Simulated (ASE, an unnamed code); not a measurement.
# Wurtzite SiC, displaced supercell (588 atoms): from LDA to hybrid functionals, part 2 of 3

What does exact exchange change in wurtzite SiC, displaced supercell (588 atoms)?

unnamed code; Kohn-Sham DFT, PBE, PAW (set soft_2), plane waves.

The cell: 294 Si and 294 C. The Brillouin zone is sampled at Γ only, in a cell whose shortest periodic width is 15 Å.

So far. Step 3 (Functional HSE06): Forces differ from the reference by 31 meV/Å r.m.s., 5.1 % of their size; the pressure by -4.7 GPa and the gap by +0.89 eV. It took 5.7 min and 20 cycles; the reference's time can't be set against it, since the two runs asked for unlike analyses. Step 4 (Functional r2SCAN (500 eV)): Forces differ from the reference by 22 meV/Å r.m.s., 3.7 % of their size; the pressure by -3.5 GPa and the gap by +0.38 eV.

**5. Functional LDA**

LDA has no gradient correction and tends to overbind.

This step: Kohn-Sham DFT, LDA, PAW (set soft_2), plane waves (unnamed code).

input.yaml

```yaml
crystal:
  lattice:
    - [21.532, 0.0, 0.0]
    - [-10.766, 18.64726, 0.0]
    - [0.0, 0.0, 15.144]
  atoms:
    [... the 588 atom lines of step 2 ...]
kpoints:
  mp_grid: { grid: [1, 1, 1] }
hamiltonian:
  xc: lda
scf:
  occupations: { method: fixed }
output:
  forces: true
  stress: true
  populations: true
  dos:
    method: { smearing: { sigma: 0.08 } }
    de: 0.1
    projected: { site_lists: { C: [C], Si: [Si] } }
  eigenvalues: true
```

Run with:

```bash
$ dft run input.yaml --threads 32 --pin off --max-ram 92160MiB --backend cuda --events-out ev --progress --plain --runs-dir out --max-vram 78GiB
```

Log:

```text
[...]
GPU FFT provider: cuFFT
GPU libraries: cuBLAS 13.8.1, cuFFT 12.4.0, cuSOLVER 12.3.2
[...]
Crystal: 588 atoms, lattice volume = 6080.510 Å³
Basis set: ecut = 420 eV, 118803 PW (Γ)
Bands: 1764, of which v1, the nominal top of the filled ones, is band 1176 counted from 1 (1175 counted from 0)
Symmetry: 1 space group operations
[...]
k-points: 1
[...]
GPU buffer pool allocated for 2239488 grid points (all kernels)
[...]
SCF iter   1: F=—  HF=-250534.456897 eV  |F-HF|=—  |Δ(HF+E_count)|=         —  Δρ=7.41e-3  dr2=3.47e0  ethr=1.77e-3  ⟨swp⟩=5.0  Hψ=6501  notcnv=0  defer=582
[...]
SCF iter   7: F=—  HF=-250533.304737 eV  |F-HF|=—  |Δ(HF+E_count)|=   3.22e-8  Δρ=1.45e-6  dr2=1.32e-7  ethr=1.35e-10  ⟨swp⟩=2.0  Hψ=2358  notcnv=0  defer=582
SCF iter   8: F=-250533.304737 eV  HF=-250533.304737 eV  |F-HF|=1.33e-8  |Δ(HF+E_count)|=   8.76e-9  Δρ=5.35e-7  dr2=1.83e-8  ethr=4.25e-12  ⟨swp⟩=13.0  Hψ=11689  notcnv=0
SCF 1 converged in 8 iterations: F = -250533.304737 eV  dr2 = 1.83e-8
[...]
SCF converged after 8 iterations
Free energy (F): -250533.304737 eV
[...]
Internal energy: -250533.304737 eV  (E = F + TS)
E sigma→0 (E₀):  -250533.304737 eV
Fermi energy:    9.453282 eV
[...]
Σ components = -250533.304737   (vs F -250533.304737, Δ=0.00e0)
--- Forces (eV/Å), atoms counted from 1 ---
[... 588 lines of forces left out ...]
  max |Σ_I F_I| component: 3.41e-3 eV/Å
--- Stress (GPa, compression-positive) ---
       -4.214269       0.033213       0.002674
        0.033213      -3.991154       0.025119
        0.002674       0.025119      -3.370266
  P = ⅓ Tr σ = -3.8586 GPa (-38.586 kbar)
--- Band table (eV) ---
[... left out ...]
--- Löwdin populations: 588 sites ---
  site symbol       q [e]
[... 588 lines, one an atom, left out ...]
  spilling = 0.009785 (of n_electrons = 2352.000000)
```

The job ended after 8.1 s (1 × NVIDIA GB200 with 32 threads of Arm Neoverse V2, shared host; peak memory 3.5 GiB).

That memory is the host's; the program planned up to 28.2 GiB on the GPU.

Forces differ from the reference by 16 meV/Å r.m.s., 2.7 % of their size; the pressure by -7.7 GPa and the gap by -0.11 eV.

**6. Functional HSE06, support functions**

HSE06 mixes in a quarter of exact exchange at short range, which counters self-interaction, at a higher cost. Besides, the basis becomes support functions.

This step: Kohn-Sham DFT, HSE06, PAW (set soft_2), localised support functions (medium) (unnamed code).

input.yaml, the sections that differ from step 5:

```yaml
hamiltonian:
  xc: hse06
scf:
  occupations: { method: fixed }
  eigensolver: { kind: { support_functions: { accuracy: medium } } }
  max_iter: 150
output:
  forces: true
  stress: true
  populations: true
  dos:
    method: { smearing: { sigma: 0.08 } }
    de: 0.1
    projected: { site_lists: { C: [C], Si: [Si] } }
# crystal, kpoints: as in step 5
```

Log:

```text
Warning: scf.eigensolver.kind.support_functions: disabling space-group detection — the functions' gradient is summed over unrotated k-points, so no spatial operation reduces the k-mesh or symmetrises the density; time reversal is kept, so that k and −k are solved as one point where they differ and the mesh holds both, and exact exchange and, on two spinor components, a DFT+U term hold to it where the run has them: [...]
settings of this run that can trade accuracy for cost: scf.eigensolver.kind.support_functions [...]
[...]
GPU FFT provider: cuFFT
GPU libraries: cuBLAS 13.8.1, cuFFT 12.4.0, cuSOLVER 12.3.2
[...]
Crystal: 588 atoms, lattice volume = 6080.510 Å³
Basis set: ecut = 420 eV, 118803 PW (Γ), exchange–correlation on 288×288×216 points (8 copies of the dense FFT grid, shifted against one another)
Bands: 1412, of which v1, the nominal top of the filled ones, is band 1176 counted from 1 (1175 counted from 0)
Symmetry: 1 space group operations
k-points: 1
[...]
GPU buffer pool allocated for 2239488 grid points (all kernels)
Eigensolver: Support functions (medium, 108×108×72 points, laid for a spacing of at most 0.228497 Å, radius 3.742119 Å, 2 species' potentials softened for the grid, 2 wholly corrected for its errors in the mean over positions, 2 with the egg-box correction, [...]
[...]
Frozen-core exchange: fock
SCF iter   1: F=—  HF=-261345.097840 eV  |F-HF|=—  |Δ(HF+E_count)|=         —  Δρ=1.52e-1  dr2=1.72e3  ethr=1.00e-1
[...]
SCF iter   9: F=—  HF=-260999.220713 eV  |F-HF|=—  |Δ(HF+E_count)|=   8.24e-3  Δρ=7.33e-6  dr2=3.07e-6  ethr=2.28e-9  κ⁻¹=1.9e-8(r=7)
SCF iter  10: F=-260999.233482 eV  HF=-260999.233482 eV  |F-HF|=5.33e-8  |Δ(HF+E_count)|=   1.28e-2  Δρ=2.18e-6  dr2=1.77e-7  ethr=1.31e-10
No other occupation of the levels around the gap (3.330 eV) was tried. Of the excitations found among 13 occupied and 13 unoccupied levels over 4.29 eV the one that comes closest to being self-consistent, from an occupied level near C atom 533 (100 % of it band 1175) into an unoccupied one near Si atom 344 (100 % of it band 1176), [...]
SCF 1 converged in 10 iterations: F = -260999.308882 eV  dr2 = 1.77e-7
[...]
output.dos: on the support functions the solved levels are converged up to 5.528 eV from the Fermi level, so that the curves end at 5.050 eV, below the run's highest bands: a larger scf.n_extra_bands or scf.max_iter (beside forces or a stress its default or more) can extend them
SCF converged after 10 iterations
[...]
Free energy (F): -260999.308882 eV
Frozen-core exchange: fock
[...]
Internal energy: -260999.308882 eV  (E = F + TS)
E sigma→0 (E₀):  -260999.308882 eV
Fermi energy:    9.109215 eV
[...]
Σ components = -260999.308882   (vs F -260999.308882, Δ=0.00e0)
Long-range exchange: its coarse grid errs by some 3.4e-3 eV a cell, by an estimate without the compensation charges of PAW files and what lies past its reach
--- Forces (eV/Å), atoms counted from 1 ---
[... 588 lines of forces left out ...]
  max |Σ_I F_I| component: 9.57e-2 eV/Å
--- Stress (GPa, compression-positive) ---
       -1.120737       0.032079       0.002797
        0.032079      -0.888659       0.026625
        0.002797       0.026625      -0.611622
  P = ⅓ Tr σ = -0.8737 GPa (-8.737 kbar)
--- Band table (eV) ---
[... left out ...]
  guard bands above this table: 110 of the run's 1412 bands (output.publish_guard_bands: true publishes all)
--- Löwdin populations: 588 sites ---
  site symbol       q [e]
[... 588 lines, one an atom, left out ...]
  spilling = 0.010385 (of n_electrons = 2352.000000)
```

Elapsed: 38 s, on 1 × NVIDIA GB200 with 32 threads; peak memory 5.7 GiB.

That memory is the host's; the program planned up to 31.4 GiB on the GPU.

The program notes that the band table was not solved further than the SCF left it and it switched symmetry off.

Keys that differ from the reference: hamiltonian.xc = "hse06", support_functions.accuracy = "medium" and scf.max_iter = 150.

Forces differ from the reference by 31 meV/Å r.m.s., 5.1 % of their size; the pressure by -4.7 GPa and the gap by +0.89 eV. It took 38 s and 10 cycles; the reference's time can't be set against it, since the two runs asked for unlike analyses. The two runs also began from different starting densities, which bears on cycles and time. Against plane waves with the same functional the forces differ by 0.26 meV/Å r.m.s.

**7. Functional PBE0**

PBE0 mixes in a quarter of exact exchange at all ranges.

This step: Kohn-Sham DFT, PBE0, PAW (set soft_2), plane waves (unnamed code).

input.yaml, the sections that differ from step 6:

```yaml
hamiltonian:
  xc: pbe0
scf:
  occupations: { method: fixed }
output:
  forces: true
  stress: true
  populations: true
  dos:
    method: { smearing: { sigma: 0.08 } }
    de: 0.1
    projected: { site_lists: { C: [C], Si: [Si] } }
  eigenvalues: true
# crystal, kpoints: as in step 6
```

Log:

```text
[...]
Crystal: 588 atoms, lattice volume = 6080.510 Å³
Basis set: ecut = 420 eV, 118803 PW (Γ), exchange–correlation on 288×288×216 points (8 copies of the dense FFT grid, shifted against one another)
Bands: 1764, of which v1, the nominal top of the filled ones, is band 1176 counted from 1 (1175 counted from 0)
Symmetry: 1 space group operations
[...]
k-points: 1
[...]
SCF iter   1: F=—  HF=-260810.332444 eV  |F-HF|=—  |Δ(HF+E_count)|=         —  Δρ=2.15e-3  dr2=2.99e-1  ethr=1.77e-3  ⟨swp⟩=9.0  Hψ=12014  notcnv=0  reapply=1
[...]
SCF iter   2: F=—  HF=-260810.360805 eV  |F-HF|=—  |Δ(HF+E_count)|=   2.84e-2  Δρ=9.17e-4  dr2=1.57e-1  ethr=1.27e-5  ⟨swp⟩=5.0  Hψ=6063  notcnv=0
[...]
SCF iter   6: F=-260810.352794 eV  HF=-260810.352768 eV  |F-HF|=2.68e-5  |Δ(HF+E_count)|=   6.31e-5  Δρ=5.35e-5  dr2=1.62e-4  ethr=1.43e-7  ⟨swp⟩=5.0  Hψ=4612  notcnv=0
SCF 1 stopped early in 6 iterations: F = -260810.352794 eV  dr2 = 1.62e-4
[...]
Exchange kernel: α = 0.2500, full range, Wigner–Seitz truncation, v(0) = 11380.9251 eV·Å³, q-mesh 1×1×1, nearest image of the exchange supercell L = 15.14 Å, pair-density grid 90×90×72, without the augmentation charges, whose exchange is taken in its separable form (sized by the pseudopotential files, [...]
Frozen-core exchange: fock
SCF iter   1: F=—  HF=-261065.559604 eV  |F-HF|=—  |Δ(HF+E_count)|=         —  Δρ=5.54e-3  dr2=1.07e0  ethr=6.88e-8  ⟨swp⟩=11.0  Hψ=15303  notcnv=0  reapply=1
[...]
SCF iter   2: F=—  HF=-261065.171337 eV  |F-HF|=—  |Δ(HF+E_count)|=   3.88e-1  Δρ=2.57e-3  dr2=3.24e-1  ethr=6.88e-8  ⟨swp⟩=6.0  Hψ=8299  notcnv=0
[...]
SCF iter   8: F=-261066.309495 eV  HF=-261066.309531 eV  |F-HF|=3.60e-5  |Δ(HF+E_count)|=   6.16e-4  Δρ=2.73e-5  dr2=2.13e-4  ethr=6.88e-8  ⟨swp⟩=3.0  Hψ=4376  notcnv=0
SCF 2 stopped early in 8 iterations: F = -261066.309495 eV  dr2 = 2.13e-4
[...]
hybrid outer 1: dexx = +1.165e0 eV, tail = 5.06e-4 eV
[...]
Frozen-core exchange: fock
SCF iter   1: F=—  HF=-261066.302696 eV  |F-HF|=—  |Δ(HF+E_count)|=         —  Δρ=1.68e-5  dr2=5.68e-5  ethr=1.08e-7  ⟨swp⟩=6.0  Hψ=4212  notcnv=0
[...]
SCF iter   2: F=—  HF=-261066.302687 eV  |F-HF|=—  |Δ(HF+E_count)|=   8.82e-6  Δρ=4.20e-6  dr2=1.97e-6  ethr=2.13e-9  ⟨swp⟩=5.0  Hψ=5446  notcnv=0
[...]
SCF iter   7: F=-261066.302695 eV  HF=-261066.302695 eV  |F-HF|=7.57e-10  |Δ(HF+E_count)|=   1.86e-9  Δρ=1.69e-7  dr2=2.15e-9  ethr=1.62e-11 (applied; sched 1.00e-12)  ⟨swp⟩=2.0  Hψ=3885  notcnv=0
SCF 3 converged in 7 iterations: F = -261066.302695 eV  dr2 = 2.15e-9
[...]
the search or the solves at the SCF's close seem to have found levels that the self-consistency loop had missed (the run counts 1). By its estimate they hold under 1e-12 electrons; where the run keeps them, the occupations were computed again with them
[...]
Free energy (F): -261066.302696 eV
Frozen-core exchange: fock
[...]
Internal energy: -261066.302696 eV  (E = F + TS)
E sigma→0 (E₀):  -261066.302696 eV
Fermi energy:    8.733660 eV
[...]
Σ components = -261066.302696   (vs F -261066.302696, Δ=0.00e0)
--- Forces (eV/Å), atoms counted from 1 ---
[... 588 lines of forces left out ...]
  max |Σ_I F_I| component: 4.07e-5 eV/Å
--- Stress (GPa, compression-positive) ---
       -1.285653       0.034135       0.002773
        0.034135      -1.051835       0.026632
        0.002773       0.026632      -0.776372
  P = ⅓ Tr σ = -1.0380 GPa (-10.380 kbar)
--- Band table (eV) ---
[... left out ...]
--- Löwdin populations: 588 sites ---
  site symbol       q [e]
[... 588 lines, one an atom, left out ...]
  spilling = 0.010372 (of n_electrons = 2352.000000)
```

The job ended after 5.3 min (1 × NVIDIA GB200 with 32 threads; peak memory 60 GiB; 1.7 h of CPU time).

That memory is the host's.

Forces differ from the reference by 32 meV/Å r.m.s., 5.3 % of their size; the pressure by -4.9 GPa and the gap by +1.6 eV. It took 5.3 min and 21 cycles; the reference's time can't be set against it, since the two runs asked for unlike analyses.

**8. Functional PBEsol**

PBEsol restores the gradient expansion of exchange for slowly varying densities and usually gives shorter bonds in solids than PBE.

This step: Kohn-Sham DFT, PBEsol, PAW (set soft_2), plane waves (unnamed code).

Edit input.yaml of step 7 so:

```diff
@@ -10,3 +10,3 @@
 hamiltonian:
-  xc: pbe0
+  xc: pbesol
 scf:
```

Log:

```text
[...]
GPU FFT provider: cuFFT
GPU libraries: cuBLAS 13.8.1, cuFFT 12.4.0, cuSOLVER 12.3.2
[...]
Crystal: 588 atoms, lattice volume = 6080.510 Å³
Basis set: ecut = 420 eV, 118803 PW (Γ), exchange–correlation on 288×288×216 points (8 copies of the dense FFT grid, shifted against one another)
Bands: 1764, of which v1, the nominal top of the filled ones, is band 1176 counted from 1 (1175 counted from 0)
Symmetry: 1 space group operations
[...]
k-points: 1
[...]
GPU buffer pool allocated for 2239488 grid points (all kernels)
[...]
SCF iter   1: F=—  HF=-255388.968895 eV  |F-HF|=—  |Δ(HF+E_count)|=         —  Δρ=8.01e-3  dr2=4.77e0  ethr=1.77e-3  ⟨swp⟩=5.0  Hψ=6500  notcnv=0  defer=582
[...]
SCF iter   7: F=—  HF=-255387.454721 eV  |F-HF|=—  |Δ(HF+E_count)|=   2.87e-7  Δρ=1.66e-6  dr2=1.55e-7  ethr=3.96e-10  ⟨swp⟩=2.0  Hψ=2358  notcnv=0  defer=582
SCF iter   8: F=-255387.454721 eV  HF=-255387.454721 eV  |F-HF|=1.98e-8  |Δ(HF+E_count)|=   4.55e-8  Δρ=6.39e-7  dr2=3.08e-8  ethr=4.25e-12  ⟨swp⟩=14.0  Hψ=11868  notcnv=0
SCF 1 converged in 8 iterations: F = -255387.454721 eV  dr2 = 3.08e-8
[...]
SCF converged after 8 iterations
Free energy (F): -255387.454721 eV
[...]
Internal energy: -255387.454721 eV  (E = F + TS)
E sigma→0 (E₀):  -255387.454721 eV
Fermi energy:    9.629130 eV
[...]
Σ components = -255387.454721   (vs F -255387.454721, Δ=0.00e0)
--- Forces (eV/Å), atoms counted from 1 ---
[... 588 lines of forces left out ...]
  max |Σ_I F_I| component: 2.88e-5 eV/Å
--- Stress (GPa, compression-positive) ---
        0.036765       0.037267       0.002527
        0.037267       0.284527       0.026258
        0.002527       0.026258       0.824203
  P = ⅓ Tr σ = 0.3818 GPa (3.818 kbar)
--- Band table (eV) ---
[... left out ...]
--- Löwdin populations: 588 sites ---
  site symbol       q [e]
[... 588 lines, one an atom, left out ...]
  spilling = 0.009884 (of n_electrons = 2352.000000)
```

The job ended after 7.1 s (1 × NVIDIA GB200 with 32 threads; peak memory 3.4 GiB; 27 s of CPU time).

That memory is the host's; the program planned up to 28.1 GiB on the GPU.

Forces differ from the reference by 4.6 meV/Å r.m.s., 0.77 % of their size; the pressure by -3.4 GPa and the gap by -0.15 eV.

**9. Functional B3LYP**

B3LYP mixes in a fifth of exact exchange at all ranges, with LYP correlation.

This step: Kohn-Sham DFT, B3LYP, PAW (set soft_2), plane waves (unnamed code).

Edit input.yaml of step 8 so:

```diff
@@ -10,3 +10,3 @@
 hamiltonian:
-  xc: pbesol
+  xc: b3lyp
 scf:
```

Log:

```text
[...]
Crystal: 588 atoms, lattice volume = 6080.510 Å³
Basis set: ecut = 420 eV, 118803 PW (Γ), exchange–correlation on 288×288×216 points (8 copies of the dense FFT grid, shifted against one another)
Bands: 1764, of which v1, the nominal top of the filled ones, is band 1176 counted from 1 (1175 counted from 0)
Symmetry: 1 space group operations
[...]
k-points: 1
[...]
SCF iter   1: F=—  HF=-262046.858589 eV  |F-HF|=—  |Δ(HF+E_count)|=         —  Δρ=1.39e-2  dr2=1.19e1  ethr=1.77e-3  ⟨swp⟩=9.0  Hψ=11978  notcnv=0  reapply=1
[...]
iter 2 solved again at ethr=4.16e-5 eV; its pass at ethr=5.07e-4 eV (dr2=9.79e-1 eV) is discarded
[...]
SCF iter   7: F=-262042.912506 eV  HF=-262042.912447 eV  |F-HF|=5.87e-5  |Δ(HF+E_count)|=   4.08e-4  Δρ=7.03e-5  dr2=2.53e-4  ethr=2.29e-7  ⟨swp⟩=6.0  Hψ=5280  notcnv=0
SCF 1 stopped early in 7 iterations: F = -262042.912506 eV  dr2 = 2.53e-4
[...]
Frozen-core exchange: fock
SCF iter   1: F=—  HF=-262375.237492 eV  |F-HF|=—  |Δ(HF+E_count)|=         —  Δρ=4.64e-3  dr2=7.65e-1  ethr=1.07e-7  ⟨swp⟩=11.0  Hψ=14992  notcnv=0  reapply=1
[...]
SCF iter   2: F=—  HF=-262375.000588 eV  |F-HF|=—  |Δ(HF+E_count)|=   2.37e-1  Δρ=2.07e-3  dr2=2.39e-1  ethr=1.07e-7  ⟨swp⟩=7.0  Hψ=8268  notcnv=0
[...]
SCF iter   8: F=-262375.700669 eV  HF=-262375.700693 eV  |F-HF|=2.37e-5  |Δ(HF+E_count)|=   1.03e-4  Δρ=1.80e-5  dr2=5.22e-5  ethr=1.06e-8  ⟨swp⟩=4.0  Hψ=5729  notcnv=0
SCF 2 stopped early in 8 iterations: F = -262375.700669 eV  dr2 = 5.22e-5
[...]
hybrid outer 1: dexx = +6.370e-1 eV, tail = 2.00e-4 eV
[...]
Frozen-core exchange: fock
SCF iter   1: F=—  HF=-262375.696646 eV  |F-HF|=—  |Δ(HF+E_count)|=         —  Δρ=1.41e-5  dr2=1.54e-5  ethr=4.24e-8  ⟨swp⟩=6.0  Hψ=4226  notcnv=0
[...]
SCF iter   2: F=—  HF=-262375.696646 eV  |F-HF|=—  |Δ(HF+E_count)|=   4.19e-7  Δρ=3.87e-6  dr2=1.98e-6  ethr=5.89e-10  ⟨swp⟩=6.0  Hψ=5950  notcnv=0
[...]
SCF iter   7: F=-262375.696648 eV  HF=-262375.696648 eV  |F-HF|=9.84e-9  |Δ(HF+E_count)|=   3.09e-9  Δρ=1.53e-7  dr2=1.04e-8  ethr=9.42e-12 (applied; sched 1.00e-12)  ⟨swp⟩=3.0  Hψ=4018  notcnv=0
SCF 3 converged in 7 iterations: F = -262375.696648 eV  dr2 = 1.04e-8
[...]
Free energy (F): -262375.696649 eV
Frozen-core exchange: fock
[...]
Internal energy: -262375.696649 eV  (E = F + TS)
E sigma→0 (E₀):  -262375.696649 eV
Fermi energy:    9.102007 eV
[...]
Σ components = -262375.696649   (vs F -262375.696649, Δ=-5.82e-11)
--- Forces (eV/Å), atoms counted from 1 ---
[... 588 lines of forces left out ...]
  max |Σ_I F_I| component: 1.52e-4 eV/Å
--- Stress (GPa, compression-positive) ---
        2.859630       0.029175       0.002955
        0.029175       3.064158       0.025163
        0.002955       0.025163       3.539097
  P = ⅓ Tr σ = 3.1543 GPa (31.543 kbar)
--- Band table (eV) ---
[... left out ...]
--- Löwdin populations: 588 sites ---
  site symbol       q [e]
[... 588 lines, one an atom, left out ...]
  spilling = 0.010318 (of n_electrons = 2352.000000)
```

The job ended after 5.5 min (1 × NVIDIA GB200 with 32 threads; peak memory 60 GiB).

That memory is the host's.

Forces differ from the reference by 36 meV/Å r.m.s., 6.0 % of their size; the pressure by -0.67 GPa and the gap by +1.6 eV. It took 5.5 min and 22 cycles; the reference's time can't be set against it, since the two runs asked for unlike analyses.

[end of part 2 of 3]

[Logs are printed without paths, hosts, clocks, repeated set-up lines and the standing remarks that a program may print on its own settings, such as how far it seeks lower states.]

[Hosts, paths, dates, database ids (printed as entryN), source tags and the programs' standing remarks are cut or masked in the printed files.]
